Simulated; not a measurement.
# B on Ru(0001): change of the work function, part 2 of 2

How does B on the fcc site change the work function of Ru(0001) as the layer fills?

Plane-wave DFT, PBE, built-in PAW.

So far, work function, upper face (eV): step 2 (the clean slab) 5.03; step 3 (17 atoms, coverage 0.25 ML, cell 2x2) 5.32; step 4 (18 atoms, coverage 0.5 ML, cell 2x2) 5.10; step 5 (5 atoms, coverage 1 ML, cell 1x1) 4.01.

## (7) The slab at 0.25 ML, atoms frozen

This step: plane-wave DFT, PBE, built-in PAW.

System of this step: B/Ru(0001). The cell holds 17 atoms: 16 Ru and 1 B. Its edges and angles: a = 5.400 Å, b = 5.400 Å, c = 26.068 Å, α = 90.0°, β = 90.0°, γ = 60.0°. Vacuum lies along c.

To see where the charge goes, the covered slab, the bare substrate and the adsorbate layer are each run at the same frozen positions and on the same grid.

input.yaml

```yaml
crystal:
  lattice:
    - [5.4, 0.0, 0.0]
    - [2.7, 4.6765371804, 0.0]
    - [0.0, 0.0, 26.0683524511]
  atoms:
    - { symbol: Ru, position: [0.3333333333, 0.3333333333, 0.3452462144] }
    - { symbol: Ru, position: [0.0, 0.0, 0.427276715] }
    - { symbol: Ru, position: [0.3332811648, 0.3332811648, 0.5103641542] }
    - { symbol: Ru, position: [-0.0052116872, -0.0052116872, 0.5922493566] }
    - { symbol: Ru, position: [0.3333333333, 0.8333333333, 0.3452462144] }
    - { symbol: Ru, position: [0.0, 0.5, 0.427276715] }
    - { symbol: Ru, position: [0.3332811648, 0.8334376705, 0.5103641542] }
    - { symbol: Ru, position: [-0.0052116872, 0.5104233744, 0.5922493566] }
    - { symbol: Ru, position: [0.8333333333, 0.3333333333, 0.3452462144] }
    - { symbol: Ru, position: [0.5, 0.0, 0.427276715] }
    - { symbol: Ru, position: [0.8334376705, 0.3332811648, 0.5103641542] }
    - { symbol: Ru, position: [0.5104233744, -0.0052116872, 0.5922493566] }
    - { symbol: Ru, position: [0.8333333333, 0.8333333333, 0.3452462144] }
    - { symbol: Ru, position: [0.5, 0.5, 0.427276715] }
    - { symbol: Ru, position: [0.8333333333, 0.8333333333, 0.5070167843] }
    - { symbol: Ru, position: [0.5, 0.5, 0.5902283452] }
    - { symbol: B, position: [0.1666666667, 0.1666666667, 0.639775992] }
kpoints:
  mp_grid: { grid: [7, 7, 1] }
hamiltonian:
  xc: pbe
scf:
  occupations: { method: fermi_dirac, width: 0.1 }
  convergence: { dr2_threshold: 1.0e-08 }
efield:
  axis: 3
  dipole_correction: true
  ramp_position: 0.97
  ramp_width: 0.06
output:
  write_potential: true
  write_density: true
  volumetric_format: npy
```

Command:

```sh
$ dft run input.yaml --threads 4 --pin off --max-ram 12288MiB --backend cpu --events-out ev --progress --plain --runs-dir out
```

Elapsed: 33 s, on 4 threads of Arm Neoverse V2, shared host; peak memory 2.4 GiB.

Numbers from this step:

```
energy at zero smearing        : -94206.0829 eV
work function, upper face      : 5.320 eV
work function, lower face      : 5.053 eV
dipole along the normal        : -0.03735 e·Å
step between the vacuum levels : 0.2676 eV
```

The work function of the upper face is 5.32 eV.

## (8) The substrate of the 0.25 ML cell alone

System of this step: B/Ru(0001), substrate alone, atoms held. The cell holds 16 atoms: 16 Ru. Its edges and angles: a = 5.400 Å, b = 5.400 Å, c = 26.068 Å, α = 90.0°, β = 90.0°, γ = 60.0°. Vacuum lies along c.

The second part, atoms unmoved.

input.yaml, as its differences from that of step 7:

```diff
@@ -22,3 +22,2 @@
     - { symbol: Ru, position: [0.5, 0.5, 0.5902283452] }
-    - { symbol: B, position: [0.1666666667, 0.1666666667, 0.639775992] }
 kpoints:
```

Elapsed: 32 s, on 4 threads; peak memory 2.3 GiB.

This step gave:

| Property | Result |
| --- | --- |
| energy at zero smearing | -94050.4177 eV |
| work function, upper face | 5.094 eV |
| dipole along the normal | -8.89e-4 e·Å |

The work function of the upper face is 5.09 eV.

## (9) The adsorbate layer of the 0.25 ML cell alone

System of this step: B/Ru(0001), adsorbate layer alone, atoms held. The cell holds 1 atom: 1 B. Its edges and angles: a = 5.400 Å, b = 5.400 Å, c = 26.068 Å, α = 90.0°, β = 90.0°, γ = 60.0°. Vacuum lies along c.

The third part; a free layer of atoms may carry a moment, so spin is on.

input.yaml, the sections that differ from step 8:

```yaml
crystal:
  lattice:
    - [5.4, 0.0, 0.0]
    - [2.7, 4.6765371804, 0.0]
    - [0.0, 0.0, 26.0683524511]
  atoms:
    - { symbol: B, position: [0.1666666667, 0.1666666667, 0.639775992], spin: 1.0 }
magnetization:
  spin_polarized: true
# kpoints, hamiltonian, scf, efield, output: as in step 8
```

Run time: 4.2 s. Hardware: 4 threads; peak memory 0.72 GiB; 15 s of CPU time.

This step gave:

| Quantity | Value |
| --- | --- |
| energy at zero smearing | -149.6725 eV |
| total moment | 0.9986 μB |
| site moments | 0.9470 μB |
| work function, upper face | 4.002 eV |
| dipole along the normal | 9.88e-7 e·Å |

Site moment by atom:

```csv
atom,site moment (μB)
B1,0.947
```

The free layer carries a moment of 1.0 μB a cell.

## (10) Where the charge went at 0.25 ML

This step: plane-wave DFT, PBE, built-in PAW; density difference on adsorption.

The densities of the parts are taken from that of the whole and averaged over planes; the first moment of what is left gives the step in the potential.

Numbers from this step:

| Item | Value |
| --- | --- |
| largest charge moved | -0.004372 e/Å² |
| potential step from the moved charge | 0.2616 eV |

The electron density difference oscillates, so the rows of the table below give means over windows of 0.5 Å about each position, cut where the curve ends. Its maxima inside the range that stand out by 2 % of the span (Å: e/Å³): 8.25: 3.3e-4, 9.99: 3.3e-4, 11.15: 0.00220, 12.89: 0.00280, 13.61: 0.00373, 14.92: -0.00204, 15.50: -0.00112, 16.37: 0.0129. Its minima: 9.27: -9.3e-5, 10.72: -0.00151, 11.59: -0.00150, 13.32: -0.00345, 14.48: -0.00312, 15.21: -0.00325, 15.79: -0.00659, 17.38: -0.00231.

Planar mean, whole system less its parts. Table of electron density difference by z; means over each step:

z (Å), electron density difference (e/Å³) and a bar from the least value:
```
      4.5     0.0000 ########
      5.0     0.0000 ########
      5.5     0.0000 ########
      6.0     0.0000 #######
      6.5    -0.0001 #######
      7.0    -0.0001 #######
      7.5    -0.0001 #######
      8.0     0.0001 ########
      8.5     0.0002 ########
      9.0     0.0001 ########
      9.5     0.0001 ########
     10.0     0.0003 ########
     10.5    -0.0006 ######
     11.0     0.0005 #########
     11.5    -0.0007 ######
     12.0    -0.0003 #######
     12.5     0.0009 ##########
     13.0     0.0003 ########
     13.5     0.0007 #########
     14.0     0.0004 #########
     14.5    -0.0027 
     15.0    -0.0026 #
     15.5    -0.0029 
     16.0     0.0019 ############
     16.5     0.0085 ##############################
     17.0    -0.0007 ######
     17.5    -0.0019 ###
     18.0    -0.0007 ######
     18.5    -0.0002 #######
     19.0    -0.0001 #######
     19.5     0.0000 #######
     20.0     0.0000 ########
     20.5     0.0000 ########
     21.0     0.0000 ########
     21.5     0.0000 ########
```

The electrons moved below z oscillates, so the rows of the table below give means over windows of 0.5 Å about each position, cut where the curve ends. Its maxima inside the range that stand out by 2 % of the span (Å: e/Å²): 10.28: 2.3e-4, 11.30: 2.7e-4, 13.03: 7.2e-4, 13.90: 0.00106, 16.80: 0.00205. Its minima: 7.82: -1.8e-4, 10.86: -3.0e-4, 12.17: -3.5e-4, 13.32: -2.7e-4, 15.93: -0.00437.

Planar mean, whole system less its parts. Table of electrons moved below z by z; means over each step:

```csv
z (Å),electrons moved below z (e/Å²)
4.0,-1.9e-7
4.5,-6.0e-7
5.0,-1.9e-6
5.5,-5.5e-6
6.0,-1.5e-5
6.5,-4.0e-5
7.0,-8.9e-5
7.5,-1.6e-4
8.0,-1.4e-4
8.5,-3.0e-5
9.0,1.3e-5
9.5,3.9e-5
10.0,1.7e-4
10.5,8.3e-5
11.0,-7.4e-5
11.5,1.6e-5
12.0,-3.3e-4
12.5,-1.5e-4
13.0,4.6e-4
13.5,1.3e-4
14.0,9.1e-4
14.5,-9.3e-5
15.0,-0.00140
15.5,-0.00265
16.0,-0.00348
16.5,8.0e-4
17.0,0.00180
17.5,8.6e-4
18.0,3.0e-4
18.5,1.1e-4
19.0,4.2e-5
19.5,1.6e-5
20.0,6.0e-6
20.5,2.2e-6
21.0,7.8e-7
21.5,2.9e-7
```

## (11) A changed input: scf.n_extra_bands = 32 and basis.xc_grid = 4

This step: plane-wave DFT, PBE, built-in PAW.

System of this step: B/Ru(0001). The cell holds 5 atoms: 4 Ru and 1 B. Cell: a = 2.700 Å, b = 2.700 Å, c = 26.068 Å, α = 90.0°, β = 90.0°, γ = 60.0°. Vacuum lies along c.

A run with a changed input: it repeats the earlier run at 1 ML with scf.n_extra_bands to 32 and basis.xc_grid to 4.

input.yaml

```yaml
crystal:
  lattice:
    - [2.7, 0.0, 0.0]
    - [1.35, 2.3382685902, 0.0]
    - [0.0, 0.0, 26.0683524511]
  atoms:
    - { symbol: Ru, position: [0.6666666667, 0.6666666667, 0.3452462144] }
    - { symbol: Ru, position: [0.0, 0.0, 0.427276715] }
    - { symbol: Ru, position: [0.6666666667, 0.6666666667, 0.510106195] }
    - { symbol: Ru, position: [0.0, 0.0, 0.5898799714] }
    - { symbol: B, position: [0.3333333333, 0.3333333333, 0.6547537856] }
kpoints:
  mp_grid: { grid: [13, 13, 1] }
hamiltonian:
  xc: pbe
scf:
  occupations: { method: fermi_dirac, width: 0.1 }
  convergence: { dr2_threshold: 1.0e-08 }
  n_extra_bands: 32
efield:
  axis: 3
  dipole_correction: true
  ramp_position: 0.97
  ramp_width: 0.06
relax:
  f_tol: 0.02
  max_steps: 60
  constraints: [{ sites: [0, 1] }]
output:
  bader: true
  write_potential: true
  write_density: true
  volumetric_format: npy
basis:
  xc_grid: 4
```

The job ended after 35 s (4 threads; peak memory 0.72 GiB).

Step by step:

```csv
step,energy less that of the first step (eV),largest force component (eV/Å)
1,0.0000,2.9730
2,-0.3805,1.5769
3,-0.5828,0.9070
4,-0.6068,0.3697
5,-0.6123,0.0559
6,-0.6125,0.0011
```

The run keeps the 6 symmetry operations that it works with, so distortions that break them were not tested.

The atoms that moved most (Å):

```csv
atom,dx,dy,dz,length
Ru4,0.000,0.000,0.224,0.224
B5,0.000,0.000,-0.191,0.191
Ru3,0.000,0.000,-0.052,0.052
```

The relaxed structure:

```xyz
5
Lattice="2.7000 0.0000 0.0000 1.3500 2.3383 0.0000 0.0000 0.0000 26.0684" Properties=species:S:1:pos:R:3
Ru    2.7000    1.5588    9.0000
Ru    0.0000    0.0000   11.1384
Ru    2.7000    1.5588   13.2456
Ru    0.0000    0.0000   15.6012
B     1.3500    0.7794   16.8769
```

Numbers from this step:

```
energy at zero smearing        : -23667.7157 eV
work function, upper face      : 4.013 eV
work function, lower face      : 5.071 eV
dipole along the normal        : 0.03692 e·Å
step between the vacuum levels : -1.058 eV
```

```csv
quantity,this run,earlier run,difference
"work function, upper face (eV)",4.013,4.012,3.3e-4
"work function, lower face (eV)",5.071,5.071,-2.6e-4
dipole along the normal (e·Å),0.03692,0.03694,-2.1e-5
```

Nothing in the table moves by 0.01 in its unit (for the dipole 0.5 % and 5e-5 e·Å).

## (12) The same run with other settings

System of this step: Ru(0001). The cell holds 4 atoms: 4 Ru. Cell: a = 2.700 Å, b = 2.700 Å, c = 24.415 Å, α = 90.0°, β = 90.0°, γ = 60.0°. Vacuum lies along c.

An input spoilt on purpose, to show how the run answers: it repeats the earlier run at 0 ML with efield.amplitude to 0 and efield.dipole_correction from true to false, and scf.max_iter set to 60.

input.yaml

```yaml
crystal:
  lattice:
    - [2.7, 0.0, 0.0]
    - [1.35, 2.3382685902, 0.0]
    - [0.0, 0.0, 24.4152]
  atoms:
    - { symbol: Ru, position: [0.6666666667, 0.6666666667, 0.3686228251] }
    - { symbol: Ru, position: [0.0, 0.0, 0.4562076084] }
    - { symbol: Ru, position: [0.6666666667, 0.6666666667, 0.5437923916] }
    - { symbol: Ru, position: [0.0, 0.0, 0.6313771749] }
kpoints:
  mp_grid: { grid: [13, 13, 1] }
hamiltonian:
  xc: pbe
scf:
  occupations: { method: fermi_dirac, width: 0.1 }
  convergence: { dr2_threshold: 1.0e-08 }
  max_iter: 60
efield:
  axis: 3
  dipole_correction: false
  ramp_position: 0.97
  ramp_width: 0.06
  amplitude: 0
relax:
  f_tol: 0.02
  max_steps: 60
  constraints: [{ sites: [0, 1] }]
output:
  write_potential: true
  write_density: true
  volumetric_format: npy
```

Wall time 0.02 s (4 threads); peak memory 0.031 GiB.

The program refused the input before any cycle.

The program's message: “Error: invalid value for `efield.amplitude`: is zero with dipole_correction: false — the section would apply nothing; set a non-zero amplitude, enable dipole_correction, or remove the block”

The fault put into the input: a field block that applies nothing.

## (13) Outcome

```json
{
  "work function of the clean face": "5.03 eV",
  "work function at 0.25 ML": "5.32 eV",
  "work function at 0.5 ML": "5.10 eV",
  "work function at 1 ML": "4.01 eV",
  "dipole per adsorbate at 0.25 ML, positive end outwards": "-0.20 D",
  "step of the potential from the moved charge at 0.25 ML, upper less lower side, atoms held": "0.262 eV"
}
```

In words: B raises the work function of Ru(0001) at the lowest coverage, by 0.29 eV: the adsorbate layer has its negative end outwards. The change reverses its sign between the lowest and the highest coverage, while the adsorbate's height goes from 1.2 to 1.3 Å. The slab has 4 layers, at the tabulated experimental lattice constant, one starting site was run, and quantum-size effects of a slab this thin can reach one or two tenths of an eV.

[Logs are printed without paths, hosts, clocks, repeated set-up lines and the standing remarks that a program may print on its own settings, such as how far it seeks lower states.]

[Hosts, paths, dates, database ids (printed as entryN), source tags and the programs' standing remarks are cut or masked in the printed files.]

[Maps of the electrostatic potential energy from the program leave out the sawtooth potential of an applied field or a dipole correction, so their vacuum need not be flat; planar profiles and work functions include it.]
